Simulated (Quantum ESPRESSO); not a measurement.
# CsI (caesium chloride type): gap and tunnelling decay against the lattice constant, part 3 of 4

How does squeezing or stretching CsI (caesium chloride type) change its quality as a tunnel barrier?

Quantum ESPRESSO 7.5; plane-wave DFT, PBE, GBRV ultrasoft pseudopotentials.

So far: The structure; Self-consistent run, a = 4.319 Å; Complex bands with pwcond.x, a = 4.319 Å; Self-consistent run, a = 4.457 Å.

The structure was built from a prototype and need not be the compound's stable phase.

## 5. Complex band structure, a = 4.457 Å

Level of this step: complex band structure by pwcond; plane-wave DFT, PBE, GBRV ultrasoft pseudopotentials (Quantum ESPRESSO).

a1.cbs.in

```
&inputcond
  outdir = './out'
  prefixl = 'a1.scf'
  band_file = 'a1.cbs'
  ikind = 0
  ewind = 4.0
  epsproj = 1e-05
  nz1 = 7
  energy0 = 5.5
  denergy = -0.22
/
3
  0.00000000 0.00000000 1.00000000
  0.50000000 0.00000000 1.00000000
  0.50000000 0.50000000 1.00000000
31
```

On the command line:

```sh
OMP_NUM_THREADS=1 mpirun -n 2 pwcond.x -in a1.cbs.in > a1.cbs.out
```

The program printed:

```text
[banner, memory and clock lines left out]
Program PWCOND v.7.5 starts
[citation notice left out]

[...]
./out/a1.scf.save/

     IMPORTANT: XC functional enforced from input :
     Exchange-correlation= PBE
                           (   1   4   3   4   0   0   0)
     Any further DFT definition will be discarded
     Please, verify this is what you really want

     Check: negative core charge=   -0.000002
     Reading collected, re-writing distributed wavefunctions

===== INPUT FILE containing the left lead =====

     GEOMETRY:

[...]
Right moving states:
   k1(2pi/a)   k2(2pi/a)   E-Ef (eV)
  -0.2553209  -0.0000000  -0.8800000
 Left moving states:
   k1(2pi/a)   k2(2pi/a)   E-Ef (eV)
   0.2553209  -0.0000000  -0.8800000

---  E-Ef =   -1.1000000  k =    0.5000000   0.5000000
---  ie =         31  ik =          3
 Nchannels of the left tip =            3
 Right moving states:
   k1(2pi/a)   k2(2pi/a)   E-Ef (eV)
  -0.1947022  -0.0000000  -1.1000000
  -0.1947022  -0.0000000  -1.1000000
  -0.3085288  -0.0000000  -1.1000000
 Left moving states:
   k1(2pi/a)   k2(2pi/a)   E-Ef (eV)
   0.1947022  -0.0000000  -1.1000000
   0.1947022  -0.0000000  -1.1000000
   0.3085288  -0.0000000  -1.1000000

[...]
```

Wall time 78 s (2 MPI ranks of Intel Xeon Platinum 8559C (Emerald Rapids), shared host); peak memory 0.15 GiB; 2.6 min of CPU time.

Read from the output:

| Item | Value |
| --- | --- |
| peak of the smallest κ at the zone centre | 0.259 Å⁻¹ |
| energy of the peak at the zone centre | 1.76 eV |
| peak of the smallest κ at (1/2, 0) | 0.419 Å⁻¹ |
| peak of the smallest κ at (1/2, 1/2) | 0.289 Å⁻¹ |

K across = (0, 0) in the cell's reciprocal vectors; values within 0.0025 1/Å of each other count once, columns are sorted by size at each energy, a dash where no further value was kept. Im kz of the slowest decaying states against energy, zero at the highest filled level of the SCF mesh:

```csv
energy (eV),decay 1 (Å⁻¹),decay 2 (Å⁻¹),decay 3 (Å⁻¹)
-1.10,0.616,0.62,1.22
-0.88,0.563,0.608,1.20
-0.66,0.484,0.599,1.17
-0.44,0.35,0.59,1.14
-0.22,0.58,1.11,1.12
0.00,0.074,0.253,0.569
0.22,0.144,0.472,0.557
0.44,0.183,0.545,0.596
0.66,0.209,0.532,0.705
0.88,0.228,0.519,0.828
1.10,0.241,0.504,0.835
1.32,0.251,0.489,0.839
1.54,0.256,0.472,0.839
1.76,0.259,0.454,0.826
1.98,0.259,0.436,0.787
2.20,0.256,0.415,0.746
2.42,0.251,0.393,0.702
2.64,0.242,0.369,0.655
2.86,0.231,0.343,0.604
3.08,0.217,0.313,0.548
3.30,0.198,0.28,0.485
3.52,0.174,0.24,0.412
3.74,0.142,0.192,0.322
3.96,0.091,0.125,0.192
4.18,0.732,1.12,1.14
4.40,0.716,1.09,1.12
4.62,0.7,1.05,1.09
4.84,0.682,1.02,1.06
5.06,0.662,0.986,1.04
5.28,0.082,0.642,0.95
5.50,0.131,0.62,0.912
```

## 6. Self-consistent run, a = 4.595 Å

a2.scf.in

```
&control
  prefix = 'a2.scf'
  outdir = './out'
  pseudo_dir = './pseudo'
  calculation = 'scf'
  tprnfor = .true.
/
&system
  ibrav = 0
  nat = 2
  ntyp = 2
  ecutwfc = 40
  ecutrho = 200
  occupations = 'fixed'
  nbnd = 12
/
&electrons
  conv_thr = 1e-09
  mixing_beta = 0.6
  electron_maxstep = 120
/
ATOMIC_SPECIES
  Cs  132.9055  cs_pbe_v1.uspp.F.UPF
  I   126.9045  i_pbe_v1.uspp.F.UPF
CELL_PARAMETERS angstrom
  4.59500000000000 0.00000000000000 0.00000000000000
  0.00000000000000 4.59500000000000 0.00000000000000
  0.00000000000000 0.00000000000000 4.59500000000000
ATOMIC_POSITIONS crystal
  Cs  0.000000000000 0.000000000000 0.000000000000
  I   0.500000000000 0.500000000000 0.500000000000
K_POINTS automatic
  6 6 6 0 0 0
```

On the command line:

```sh
OMP_NUM_THREADS=1 mpirun -n 2 pw.x -nk 2 -in a2.scf.in > a2.scf.out
```

The program printed:

```text
[banner, memory and clock lines left out]
Program PWSCF v.7.5 starts
[...]
Message from routine setup:
[...]
number of electrons       =        16.00
     number of Kohn-Sham states=           12
     kinetic-energy cutoff     =      40.0000  Ry
     charge density cutoff     =     200.0000  Ry
[...]
number of k points=    20
[...]
Dense  grid:    31343 G-vectors     FFT dimensions: (  40,  40,  40)
[...]
Starting wfcs are   17 randomized atomic wfcs
[...]
estimated scf accuracy    <       0.03130905 Ry
[...]
estimated scf accuracy    <       0.00248641 Ry
[...]
estimated scf accuracy    <       0.00025973 Ry
[...]
estimated scf accuracy    <       0.00000871 Ry
[...]
estimated scf accuracy    <       0.00000023 Ry
[...]
estimated scf accuracy    <          2.3E-09 Ry
[...]
highest occupied, lowest unoccupied level (ev):     2.9772    6.8047
!    total energy              =    -128.94263765 Ry
     estimated scf accuracy    <          1.2E-10 Ry
[...]
one-electron contribution =      -4.40157534 Ry
     hartree contribution      =       8.29766732 Ry
     xc contribution           =     -78.72415770 Ry
     ewald contribution        =     -54.11457193 Ry
     convergence has been achieved in   7 iterations
[...]
Total force =     0.000000     Total SCF correction =     0.000000
[...]
```

The job ended after 5.7 s (2 MPI ranks; peak memory 0.15 GiB; 11 s of CPU time).

Read from the output:

| Property | Result |
| --- | --- |
| free energy | -1754.3540 eV |
| valence top, on the run's zero | 2.977 eV |
| conduction bottom, on the run's zero | 6.805 eV |
| gap by band count | 3.827 eV |

The run needed 7 iterations to bring the estimated error under 1e-09 Ry.

## 7. Complex bands with pwcond.x, a = 4.595 Å

a2.cbs.in, as its differences from the input of step 5:

```diff
@@ -2,4 +2,4 @@
   outdir = './out'
-  prefixl = 'a1.scf'
-  band_file = 'a1.cbs'
+  prefixl = 'a2.scf'
+  band_file = 'a2.cbs'
   ikind = 0
```

On the command line:

```sh
OMP_NUM_THREADS=1 mpirun -n 2 pwcond.x -in a2.cbs.in > a2.cbs.out
```

The program printed:

```text
[banner, memory and clock lines left out]
Program PWCOND v.7.5 starts
[citation notice left out]

[...]
./out/a2.scf.save/

     IMPORTANT: XC functional enforced from input :
     Exchange-correlation= PBE
                           (   1   4   3   4   0   0   0)
     Any further DFT definition will be discarded
     Please, verify this is what you really want

     Check: negative core charge=   -0.000002
     Reading collected, re-writing distributed wavefunctions

===== INPUT FILE containing the left lead =====

     GEOMETRY:

[...]
-0.2957725  -0.0000000  -0.8800000
 Left moving states:
   k1(2pi/a)   k2(2pi/a)   E-Ef (eV)
   0.0973799  -0.0000000  -0.8800000
   0.0974222  -0.0000000  -0.8800000
   0.2957725  -0.0000000  -0.8800000

---  E-Ef =   -1.1000000  k =    0.5000000   0.5000000
---  ie =         31  ik =          3
 Nchannels of the left tip =            3
 Right moving states:
   k1(2pi/a)   k2(2pi/a)   E-Ef (eV)
  -0.2885289  -0.0000000  -1.1000000
  -0.2885538  -0.0000000  -1.1000000
  -0.3717303  -0.0000000  -1.1000000
 Left moving states:
   k1(2pi/a)   k2(2pi/a)   E-Ef (eV)
   0.2885289  -0.0000000  -1.1000000
   0.2885289  -0.0000000  -1.1000000
   0.3717303  -0.0000000  -1.1000000

[...]
```

Elapsed: 86 s, on 2 MPI ranks; peak memory 0.16 GiB.

This step gave:

| Item | Value |
| --- | --- |
| peak of the smallest κ at the zone centre | 0.265 Å⁻¹ |
| peak of the smallest κ at (1/2, 0) | 0.422 Å⁻¹ |
| peak of the smallest κ at (1/2, 1/2) | 0.303 Å⁻¹ |

K across = (0, 0) in the cell's reciprocal vectors; values within 0.0025 1/Å of each other count once, columns are sorted by size at each energy, a dash where no further value was kept. The Im kz of the slowest decaying states by energy, zero at the highest filled level of the SCF mesh:

```csv
energy (eV),decay 1 (Å⁻¹),decay 2 (Å⁻¹),decay 3 (Å⁻¹)
-1.10,0.637,0.683,1.20
-0.88,0.628,0.631,1.18
-0.44,0.44,0.609,1.11
-0.22,0.599,1.07,1.14
0.00,0.088,0.332,0.588
0.22,0.157,0.558,0.576
0.44,0.195,0.563,0.712
0.88,0.239,0.536,0.839
1.10,0.251,0.521,0.845
1.32,0.259,0.505,0.848
1.76,0.265,0.469,0.845
1.98,0.263,0.45,0.815
2.42,0.251,0.406,0.733
2.64,0.24,0.381,0.688
3.08,0.205,0.324,0.588
3.30,0.179,0.291,0.53
3.52,0.142,0.253,0.464
3.96,0.153,0.287,0.746
4.18,0.062,0.118,0.73
4.62,0.696,1.02,1.04
4.84,0.676,0.99,1.02
5.28,0.069,0.634,0.918
5.50,0.133,0.611,0.879
```

K across = (1/2, 0) in the cell's reciprocal vectors; values within 0.0025 1/Å of each other count once, columns are sorted by size at each energy, a dash where no further value was kept. Table of Im kz of the slowest decaying states by energy, zero at the highest filled level of the SCF mesh:

```csv
energy (eV),decay 1 (Å⁻¹),decay 2 (Å⁻¹),decay 3 (Å⁻¹)
-1.10,0.307,0.7,0.82
-0.88,0.121,0.628,0.819
-0.44,0.295,0.401,0.806
-0.22,0.039,0.348,0.786
0.00,0.025,0.216,0.385
0.22,0.283,0.354,0.412
0.44,0.325,0.431,0.449
0.88,0.376,0.453,0.539
1.10,0.391,0.457,0.563
1.32,0.403,0.458,0.579
1.76,0.417,0.451,0.595
1.98,0.42,0.443,0.597
2.42,0.418,0.421,0.567
2.64,0.401,0.42,0.547
3.08,0.358,0.412,0.504
3.30,0.329,0.406,0.481
3.52,0.295,0.399,0.457
3.96,0.196,0.381,0.404
4.18,0.104,0.364,0.37
4.62,0.238,0.3,0.344
4.84,0.128,0.251,0.328
5.28,0.044,0.292,0.34
5.50,0.128,0.27,0.295
```

K across = (1/2, 1/2) in the cell's reciprocal vectors; values within 0.0025 1/Å of each other count once, columns are sorted by size at each energy, a dash where no further value was kept. Table of Im kz of the slowest decaying states by energy, zero at the highest filled level of the SCF mesh:

```csv
energy (eV),decay 1 (Å⁻¹),decay 2 (Å⁻¹),decay 3 (Å⁻¹)
-1.10,0.617,1.35,1.86
-0.88,0.61,1.33,1.84
-0.44,0.369,0.593,1.28
-0.22,0.435,0.584,1.26
0.00,0.011,0.482,0.574
0.22,0.148,0.52,0.563
0.44,0.199,0.55,1.19
0.88,0.256,0.526,0.596
1.10,0.273,0.513,0.614
1.32,0.285,0.498,0.63
1.76,0.299,0.465,0.658
1.98,0.302,0.447,0.67
2.42,0.301,0.407,0.695
2.64,0.297,0.384,0.71
3.08,0.283,0.332,0.771
3.30,0.273,0.302,0.756
3.52,0.26,0.266,0.738
3.96,0.172,0.226,0.7
4.18,0.089,0.203,0.679
4.62,0.136,0.631,1.28
4.84,0.074,0.604,1.25
5.28,0.54,1.19,1.29
5.50,0.501,1.16,1.26
```

## 8. Self-consistent run, a = 4.733 Å

a3.scf.in, as its differences from the input of step 6:

```diff
@@ -1,3 +1,3 @@
 &control
-  prefix = 'a2.scf'
+  prefix = 'a3.scf'
   outdir = './out'
@@ -25,5 +25,5 @@
 CELL_PARAMETERS angstrom
-  4.59500000000000 0.00000000000000 0.00000000000000
-  0.00000000000000 4.59500000000000 0.00000000000000
-  0.00000000000000 0.00000000000000 4.59500000000000
+  4.73300000000000 0.00000000000000 0.00000000000000
+  0.00000000000000 4.73300000000000 0.00000000000000
+  0.00000000000000 0.00000000000000 4.73300000000000
 ATOMIC_POSITIONS crystal
```

On the command line:

```sh
OMP_NUM_THREADS=1 mpirun -n 2 pw.x -nk 2 -in a3.scf.in > a3.scf.out
```

The program printed:

```text
[banner, memory and clock lines left out]
Program PWSCF v.7.5 starts
[...]
Message from routine setup:
[...]
number of electrons       =        16.00
     number of Kohn-Sham states=           12
     kinetic-energy cutoff     =      40.0000  Ry
     charge density cutoff     =     200.0000  Ry
[...]
number of k points=    20
[...]
Dense  grid:    34265 G-vectors     FFT dimensions: (  45,  45,  45)
[...]
Starting wfcs are   17 randomized atomic wfcs
[...]
estimated scf accuracy    <       0.03634044 Ry
[...]
estimated scf accuracy    <       0.00314269 Ry
[...]
estimated scf accuracy    <       0.00030789 Ry
[...]
estimated scf accuracy    <       0.00000901 Ry
[...]
estimated scf accuracy    <       0.00000029 Ry
[...]
estimated scf accuracy    <       0.00000001 Ry
[...]
highest occupied, lowest unoccupied level (ev):     2.3002    5.8655
!    total energy              =    -128.94269085 Ry
     estimated scf accuracy    <          2.9E-10 Ry
[...]
one-electron contribution =      -6.75978451 Ry
     hartree contribution      =       9.04367980 Ry
     xc contribution           =     -78.68983186 Ry
     ewald contribution        =     -52.53675428 Ry
     convergence has been achieved in   7 iterations
[...]
Total force =     0.000000     Total SCF correction =     0.000000
[...]
```

Wall time 6.3 s (2 MPI ranks); peak memory 0.22 GiB.

This step gave:

* free energy: -1754.3547 eV
* valence top, on the run's zero: 2.300 eV
* conduction bottom, on the run's zero: 5.865 eV
* gap by band count: 3.565 eV

## 9. Complex band structure, a = 4.733 Å

a3.cbs.in, as its differences from the input of step 7:

```diff
@@ -2,4 +2,4 @@
   outdir = './out'
-  prefixl = 'a2.scf'
-  band_file = 'a2.cbs'
+  prefixl = 'a3.scf'
+  band_file = 'a3.cbs'
   ikind = 0
```

On the command line:

```sh
OMP_NUM_THREADS=1 mpirun -n 2 pwcond.x -in a3.cbs.in > a3.cbs.out
```

The program printed:

```text
[banner, memory and clock lines left out]
Program PWCOND v.7.5 starts
[citation notice left out]

[...]
./out/a3.scf.save/

     IMPORTANT: XC functional enforced from input :
     Exchange-correlation= PBE
                           (   1   4   3   4   0   0   0)
     Any further DFT definition will be discarded
     Please, verify this is what you really want

     Check: negative core charge=   -0.000002
     Reading collected, re-writing distributed wavefunctions

===== INPUT FILE containing the left lead =====

     GEOMETRY:

[...]
---  ie =         30  ik =          3
 Nchannels of the left tip =            3
 Right moving states:
   k1(2pi/a)   k2(2pi/a)   E-Ef (eV)
  -0.2087899  -0.0000000  -0.8800000
  -0.2087899  -0.0000000  -0.8800000
  -0.3500218  -0.0000000  -0.8800000
 Left moving states:
   k1(2pi/a)   k2(2pi/a)   E-Ef (eV)
   0.2087899  -0.0000000  -0.8800000
   0.2087899  -0.0000000  -0.8800000
   0.3500218  -0.0000000  -0.8800000

---  E-Ef =   -1.1000000  k =    0.5000000   0.5000000
---  ie =         31  ik =          3
 Nchannels of the left tip =            0
 Right moving states:
   k1(2pi/a)   k2(2pi/a)   E-Ef (eV)
 Left moving states:
   k1(2pi/a)   k2(2pi/a)   E-Ef (eV)

[...]
```

Elapsed: 99 s, on 2 MPI ranks; peak memory 0.17 GiB; 3.3 min of CPU time.

This step gave:

| Quantity | Value |
| --- | --- |
| peak of the smallest κ at the zone centre | 0.269 Å⁻¹ |
| energy of the peak at the zone centre | 1.54 eV |
| peak of the smallest κ at (1/2, 0) | 0.424 Å⁻¹ |
| peak of the smallest κ at (1/2, 1/2) | 0.316 Å⁻¹ |

K across = (0, 0) in the cell's reciprocal vectors; values within 0.0025 1/Å of each other count once, columns are sorted by size at each energy, a dash where no further value was kept. The Im kz of the slowest decaying states by energy, zero at the highest filled level of the SCF mesh:

```csv
energy (eV),decay 1 (Å⁻¹),decay 2 (Å⁻¹),decay 3 (Å⁻¹)
-1.10,0.656,0.741,1.18
-0.88,0.647,0.694,1.15
-0.66,0.628,0.637,1.11
-0.44,0.524,0.627,1.08
-0.22,0.243,0.616,1.03
0.00,0.098,0.404,0.604
0.22,0.167,0.592,0.664
0.44,0.205,0.579,0.817
0.66,0.231,0.565,0.836
0.88,0.248,0.55,0.847
1.10,0.26,0.535,0.853
1.32,0.267,0.518,0.855
1.54,0.269,0.5,0.854
1.76,0.269,0.482,0.851
1.98,0.265,0.462,0.835
2.42,0.246,0.418,0.755
2.64,0.23,0.394,0.712
2.86,0.209,0.367,0.666
3.08,0.18,0.339,0.616
3.30,0.138,0.307,0.561
3.52,0.059,0.273,0.499
3.74,0.233,0.428,0.759
3.96,0.185,0.341,0.743
4.18,0.118,0.218,0.727
4.40,0.709,1.03,2.01
4.62,0.69,0.995,1.00
4.84,0.669,0.96,0.975
5.06,0.647,0.924,0.947
5.28,0.07,0.624,0.885
5.50,0.139,0.599,0.845
```

(Continued in part 4 of 4.)

[Logs are printed without paths, hosts, clocks, repeated set-up lines and the standing remarks that a program may print on its own settings, such as how far it seeks lower states.]

[Hosts, paths, dates, database ids (printed as entryN), source tags and the programs' standing remarks are cut or masked in the printed files.]

[Maps of the electrostatic potential energy from the unnamed code leave out the sawtooth potential of an applied field or a dipole correction, so their vacuum need not be flat; planar profiles and work functions include it.]
